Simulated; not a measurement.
Records of electronic-structure calculations.

**Gaps and forces of diamond-structure Si, size series (216 atoms) up the ladder of functionals**

The cell holds 216 atoms: 216 Si. Its edges and angles: a = 16.293 Å, b = 16.293 Å, c = 16.293 Å, α = 90.0°, β = 90.0°, γ = 90.0°. It derives from Si (diamond-structure), repeated 3×3×3. diamond-structure Si (a = 5.431 A), 3 x 3 x 3 conventional cells; every coordinate displaced by a Gaussian of 0.05 A.

```yaml
method: Kohn-Sham DFT, PBE, PAW (set soft_2), plane waves (and 4 further levels or steps)
program: unnamed code
settings_of_one_run: cutoff 420 eV, 1×1×1 k-mesh, fixed occupations, threads 4, repeats 1×1×1, PAW set soft 2
cost: 9 runs, 44 min in all on 4 threads of Arm Neoverse V1, shared host (the runs of this entry)
notes: One k-point samples the zone, so gaps and level spacings can miss the band edges. The geometry was built by rule, was displaced at random and isn’t relaxed at this level: its force components are 0.82 eV/Å r.m.s. Only the Γ point is sampled, in a cell whose shortest periodic width is 16 Å.
free_energy_per_atom: -635.7423 eV/atom
density: 2.329 g/cm³
pressure: 2.718 GPa
r_m_s_force_component: 0.8198 eV/Å
spacing_of_highest_filled_and_lowest_empty_level: 0.4489 eV
wall_time_of_the_7_dft_runs: 43 min
```

In order of size, the gap is 0.346 eV (PBEsol), 0.354 eV (LDA), 0.449 eV (PBE), 0.626 eV (r2SCAN) and 0.996 eV (HSE06, in support functions). Among the changes of functional, dispersion, potentials or spin set against this reference that can be judged, functional LDA moves the forces most, by 35 meV/Å r.m.s. (4.2 %). Left aside here: functional HSE06, support functions (51 meV/Å).

[Logs are printed without paths, hosts, clocks, repeated set-up lines and the standing remarks that a program may print on its own settings, such as how far it seeks lower states.]

[Hosts, paths, dates, database ids (printed as entryN), source tags and the programs' standing remarks are cut or masked in the printed files.]
